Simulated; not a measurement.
# LaH3 (model cell, started as ReO3 type): a soft mode frozen in, part 3 of 3

Aim: this structure of LaH3 (model cell, started as ReO3 type) is to be tested for unstable modes, and one is followed downhill.

DFT PBE, scalar-relativistic, plane waves, PAW.

So far. Step 5 (Energy along the mode, all amplitudes (two of the runs …): The lowest of the steps tried is at 0.32 Å, 3.36 meV/atom below the parent; the bottom of the well need not coincide with a step. Step 7 (The new phase in its own primitive cell): The largest force component left is 0.11 meV/Å and the pressure is -0.001 GPa, within the tolerances set. The cell now holds 23.19 Å³/atom. The relaxed cell has a = 4.506, c = 4.567 Å (conventional setting).

The structure was built from a prototype and need not be the compound's stable phase.

### 8. Modes of the new phase, k-mesh 6×6×6

A relaxed structure may still be a saddle point, so its zone-centre modes are computed. The response to a homogeneous field gives the Born charges and the dielectric tensor, and its change with displacement the Raman tensors.

input.yaml reads:

```yaml
crystal:
  lattice:
    - [4.5061425101, 0.0, 0.0]
    - [0.0, 4.5061425101, 0.0]
    - [0.0, 0.0, 4.5672932976]
  atoms:
    - { symbol: La, position: [0.0, 0.0, 0.0] }
    - { symbol: H, position: [0.0, 0.5, 0.8849654531] }
    - { symbol: H, position: [0.0, 0.0, 0.5] }
    - { symbol: H, position: [0.5, 0.0, 0.1150345469] }
kpoints:
  mp_grid: { grid: [6, 6, 6] }
hamiltonian:
  xc: pbe
scf:
  occupations: { method: fixed }
output:
  eigenvalues: true
phonons:
  method: dfpt
  dielectric: true
  rigid_motions: translations
  raman: true
```

Started as:

```sh
$ dft run input.yaml --threads 4 --pin off --max-ram 7168MiB --backend cpu --events-out ev --progress --plain --runs-dir out
```

Numbers of over 12 decimals in the logs are rounded to 6 here.

Log:

```text
[...]
Crystal: 4 atoms, lattice volume = 92.740 Å³
Basis set: ecut = 420 eV, 1831 PW (Γ), exchange–correlation on 64×64×64 points (8 copies of the dense FFT grid, shifted against one another)
Bands: 11, of which v1, the nominal top of the filled ones, is band 7 counted from 1 (6 counted from 0)
Symmetry: 8 space group operations
k-points: 112 of 216 (irreducible under 1 space group operation, time reversal used)
[...]
SCF iter   1: F=—  HF=-6298.273528 eV  |F-HF|=—  |Δ(HF+E_count)|=         —  Δρ=7.53e-3  dr2=6.17e-2  ethr=1.77e-3  ⟨swp⟩=3.1  Hψ=5863  notcnv=0  defer=69
[...]
SCF iter   9: F=-6298.254572 eV  HF=-6298.254572 eV  |F-HF|=1.26e-10  |Δ(HF+E_count)|=   5.13e-9  Δρ=1.71e-7  dr2=3.33e-11  ethr=1.00e-12  ⟨swp⟩=9.9  Hψ=8287  notcnv=0
SCF 1 converged in 9 iterations: F = -6298.254572 eV  dr2 = 3.33e-11
[...]
DFPT response loops at Γ: preconditioner auto → none (the input reference at scf.mixing.eps_inf says where Resta's filter doesn't serve); β = 0.50; Broyden in place of MSR1
── the response to a field inside a basis, on 8×8×8 k-points: an SCF that follows is theirs, and a resumed run solves both again ──
Bands: 8, of which v1, the nominal top of the filled ones, is band 7 counted from 1 (6 counted from 0)
k-points: 40
[...]
Eigensolver: Dense (40 Hₖ)
SCF iter   1: F=—  HF=-6298.255613 eV  |F-HF|=—  |Δ(HF+E_count)|=         —  Δρ=2.08e-4  dr2=7.75e-6  ethr=1.00e-1
[...]
SCF iter   6: F=-6298.255624 eV  HF=-6298.255624 eV  |F-HF|=1.16e-10  |Δ(HF+E_count)|=  7.99e-10  Δρ=1.16e-7  dr2=2.41e-11  ethr=4.29e-12
SCF 1 converged in 6 iterations: F = -6298.255624 eV  dr2 = 2.41e-11
[...]
SCF converged after 9 iterations
Free energy (F): -6298.254572 eV
[...]
Internal energy: -6298.254572 eV  (E = F + TS)
E sigma→0 (E₀):  -6298.254572 eV
Fermi energy:    1.398294 eV
[...]
--- Band table (eV; the first three rows and the last of 112) ---
  k-point 0: bands = [... 3 lower, -13.7794, -1.6020, -0.7629, -0.5720, 4.4152, 4.4440, 4.4440, 4.4937]
  k-point 1: bands = [... 3 lower, -13.8358, -1.4144, -0.7536, -0.3025, 4.3968, 4.4454, 4.4454, 4.4608]
  k-point 2: bands = [... 3 lower, -13.8324, -1.1343, -0.7312, 0.4925, 4.3459, 4.3880, 4.4482, 4.4482]
  k-point 111: bands = [... 3 lower, -13.9621, 0.8499, 0.8499, 1.3983, 3.5898, 4.0525, 4.0525, 4.4143]
--- Phonons (Γ-DFPT): 7 representative perturbations + reference, on 112 of 216 k-points (Σ response iterations 22) ---
  k mesh reduced under 1 symmetry operation, with k and −k counted as one. Each operation leaves every solved perturbation unchanged. A smaller set is not considered because the run solves the response to a homogeneous field
  ASR residual: 2.049e-4 → 0.000e0 eV/Å²; symmetrization residual: 7.907e-7 eV/Å²
  ASR residual per site (eV/Å²): 2.05e-4 6.87e-5 4.37e-5 6.87e-5
[...]
ε∞ (high-frequency dielectric tensor):
        3.301467     0.000000    -0.000000
        0.000000     3.301467     0.000000
       -0.000000     0.000000     3.403285
  softest optical mode at Γ: -220.51 cm⁻¹; the repairs (sum rule, projections) moved no ω² at Γ by more than (4.59 cm⁻¹)²
  Born effective charges Z* (e; rows j = field, columns β = displacement):
    site 0:
         3.08331    0.00000    0.00000
         0.00000    3.08331    0.00000
         0.00000    0.00000    3.06358
    site 1:
        -0.63482    0.00000   -0.00000
         0.00000   -1.82637    0.00000
        -0.00000    0.00000   -0.56503
    site 2:
        -0.62213    0.00000   -0.00000
         0.00000   -0.62213    0.00000
        -0.00000    0.00000   -1.93352
    site 3:
        -1.82637    0.00000   -0.00000
         0.00000   -0.63482    0.00000
        -0.00000    0.00000   -0.56503
  Z* charge neutrality: 9.626e-3 e pre-enforcement
  solved inside a basis spanned on kpoints, on 8×8×8 k-points transformed towards the longest dipole: ε∞ is read to err by 1.4e-2, Z* by 2.5e-2 e (field_mesh: kpoints solves on kpoints); Z* is corrected for what the basis lacks
  Raman tensors (in the event stream and the table raman_tensors.tsv): an entry may err by 2.9e-1 Å², one of the second-order susceptibility by 4.2e-1 pm/V (basis, points and sum rule); their sum over the sites missed zero by 4.301e-5 Å² ahead of its enforcement
  optical modes at Γ without the LO–TO term, one row a degenerate level:
      ω (cm⁻¹)  modes    IR ((D/Å)²/amu)  static Raman (Å⁴/amu)  depolarisation
       -220.51      2             0.2141                14.2977           0.750
        168.15      2            39.6790                 9.8148           0.750
        486.19      1             0.0000               242.2846           0.177
        502.05      1            15.3933                23.8809           0.750
       1131.01      2           152.1181               178.1091           0.750
       1188.02      1            86.3451                 1.0724           0.750
  optical modes at Γ + LO–TO along q̂ = [1.0000, 0.0000, 0.0000]:
      ω (cm⁻¹)  modes    IR ((D/Å)²/amu)  static Raman (Å⁴/amu)  depolarisation
       -220.51      1             0.1071                 7.1488           0.750
       -219.98      1             0.0104                 8.0862           0.750
        168.15      1            19.8395                 4.9074           0.750
        351.17      1             9.1319                 0.2532           0.750
        486.19      1             0.0000               242.2846           0.177
        502.05      1            15.3933                23.8809           0.750
       1131.01      1            76.0590                89.0545           0.750
       1188.02      1            86.3451                 1.0724           0.750
       1361.13      1            86.8633                39.6816           0.750
  optical modes at Γ + LO–TO along q̂ = [0.0000, 1.0000, 0.0000]:
      ω (cm⁻¹)  modes    IR ((D/Å)²/amu)  static Raman (Å⁴/amu)  depolarisation
       -220.51      1             0.1071                 7.1488           0.750
       -219.98      1             0.0104                 8.0862           0.750
        168.15      1            19.8395                 4.9074           0.750
        351.17      1             9.1319                 0.2532           0.750
        486.19      1             0.0000               242.2846           0.177
        502.05      1            15.3933                23.8809           0.750
       1131.01      1            76.0590                89.0545           0.750
       1188.02      1            86.3451                 1.0724           0.750
       1361.13      1            86.8633                39.6816           0.750
  optical modes at Γ + LO–TO along q̂ = [0.0000, 0.0000, 1.0000]:
      ω (cm⁻¹)  modes    IR ((D/Å)²/amu)  static Raman (Å⁴/amu)  depolarisation
       -220.51      2             0.2141                14.2977           0.750
        168.15      2            39.6790                 9.8148           0.750
        486.19      1             0.0000               242.2846           0.177
        565.55      1             6.3985                34.3932           0.750
       1131.01      2           152.1181               178.1091           0.750
       1425.17      1            95.3399                 9.4859           0.750
```

Elapsed: 52 s, on 4 threads of Arm Neoverse V2, shared host; peak memory 0.97 GiB; 3.3 min of CPU time.

This step gave:

* sum-rule residual before enforcement: 2.05e-4 eV/Å²
* miss of the charge sum rule: 0.009626 e
* estimated error of the dielectric tensor: 0.01358
* estimated error of the Born charges: 0.02467 e
* point group: -42m
* highest optical mode at the zone centre (no LO-TO term): 1188 cm⁻¹
* lowest optical zone-centre mode: -220.5 cm⁻¹
* mean high-frequency dielectric constant: 3.335
* largest Born charge (third of the trace): 3.077 e
* top of the zone-centre spectrum with the field: 1425 cm⁻¹

Without the LO-TO term. Patterns of degenerate modes are one choice out of their space. Modes at Γ, with each element's share of the kinetic energy (negative means imaginary):

```
mode  frequency (cm⁻¹)  symmetry  La %  H %
   1            -220.5         E     0  100
   2            -220.5         E     0  100
   3               0.0  acoustic    98    2
   4               0.0  acoustic    98    2
   5               0.0  acoustic    98    2
   6             168.2         E     1   99
   7             168.2         E     1   99
   8             486.2        A1     0  100
   9             502.1        B2     1   99
  10            1131.0         E     1   99
  11            1131.0         E     1   99
  12            1188.0        B2     1   99
```

Displacements in mode 1 (-220.5 cm⁻¹), the largest set to 1:
```
La1  0.00  0.00  0.00
H2   1.00  0.00  0.00
H3  -0.86 -0.01  0.00
H4  -0.01  0.01  0.00
```

Displacements in mode 12 (1188.0 cm⁻¹), the largest set to 1:
```
La1  0.00  0.00 -0.01
H2   0.00  0.00 -0.01
H3   0.00  0.00  1.00
H4   0.00  0.00 -0.01
```

Optical modes at the zone centre, without and with the macroscopic field of the longitudinal modes; each column is sorted by frequency, so a row need not hold one and the same mode. Modes with and without the field, by row:

```
rank among optical modes  no field (cm⁻¹)  q along (1, 0, 0) (cm⁻¹)  q along (0, 0, 1) (cm⁻¹)
                       1           -220.5                    -220.5                    -220.5
                       2           -220.5                      -220                    -220.5
                       3            168.2                     168.2                     168.2
                       4            168.2                     351.2                     168.2
                       5            486.2                     486.2                     486.2
                       6            502.1                     502.1                     565.5
                       7             1131                      1131                      1131
                       8             1131                      1188                      1131
                       9             1188                      1361                      1425
```

Born charge (rows field, columns displacement) (e), principal values of the symmetric part by kind of site:

```
atom  atoms with these values    low  middle   high   mean
 La1                        1   3.06    3.08   3.08   3.08
  H2                        2  -1.83   -0.63  -0.56  -1.01
  H3                        1  -1.93   -0.62  -0.62  -1.06
```

In full for La1:

```
3.08 0.00 0.00
0.00 3.08 0.00
0.00 0.00 3.06
```

High-frequency dielectric tensor:

```
3.30 0.00 0.00
0.00 3.30 0.00
0.00 0.00 3.40
```

Transverse modes; imaginary modes are left out. Lines of the infrared spectrum (strongest = 100):

```
position (cm⁻¹)  label  relative intensity
            168      E                  26
            486     A1                 0.0
            502     B2                  10
           1131      E                 100
           1188     B2                  57
```

Activity x (w_L - w)^4 (n + 1)/w, 532 nm, 300 K; imaginary modes are left out; the tensors are static ones, while 532 nm light lies above the computed direct gap, where resonance would change the heights; modes without the macroscopic field alone. Raman lines, with heights relative to the strongest:

```
position (cm⁻¹)  label  relative intensity
            168      E                  20
            486     A1                 100
            502     B2                 9.4
           1131      E                  25
           1188     B2                 0.1
```

Before it was imposed, the acoustic sum rule was missed by 2.0e-4 eV/Å² and the charge sum rule by 0.0096 e. Small misses are needed for a sound result but don't prove that mesh and cutoff are converged. The lowest optical mode is imaginary, 220.5i cm⁻¹, so the energy falls along it.

### 9. Outcome

| Item | Value |
| --- | --- |
| unstable mode of the parent | q = (0, 0, 0), 254i cm⁻¹ |
| depth at the lowest point sampled | 3.36 meV/atom |
| largest atomic shift at that point | 0.32 Å |
| space group reached (within 0.01 Å) | P-4m2 |
| energy gained over the parent (first relaxation, on the mesh of the frozen mode) | 7.95 meV/atom |
| volume per atom, phase reached | 23.2 Å³ |
| gap on the k-mesh, phase reached | 1.81 eV |
| lowest optical zone-centre mode, phase reached | -221 cm⁻¹ |
| highest optical mode at the zone centre (no LO-TO term), phase reached | 1188 cm⁻¹ |

**Reading.** Along this mode the structure falls into P-4m2, 7.95 meV/atom below the parent. At the parent's cell the well is 3.363 meV/atom deep on the steps tried, with its lowest point at a shift of 0.32 Å. Relaxing atoms and cell changes the gain by +4.59 meV/atom against the lowest step (energies at zero smearing). The new phase still has an imaginary mode at the zone centre of its cell, so it is a saddle point on the way to a lower structure. Of the 6 patterns followed to their end from this parent, this one ends 229 meV/atom above the lowest, Cmcm. Each path keeps the symmetry of its pattern, so a lower phase may lie along a pattern not tried. Spin-orbit coupling is left out, which can matter for the heavy elements here. The starting cell was built on a prototype and not taken from a measurement, so the phase need not exist.

[Logs are printed without paths, hosts, clocks, repeated set-up lines and the standing remarks that a program may print on its own settings, such as how far it seeks lower states.]

[Hosts, paths, dates, database ids (printed as entryN), source tags and the programs' standing remarks are cut or masked in the printed files.]
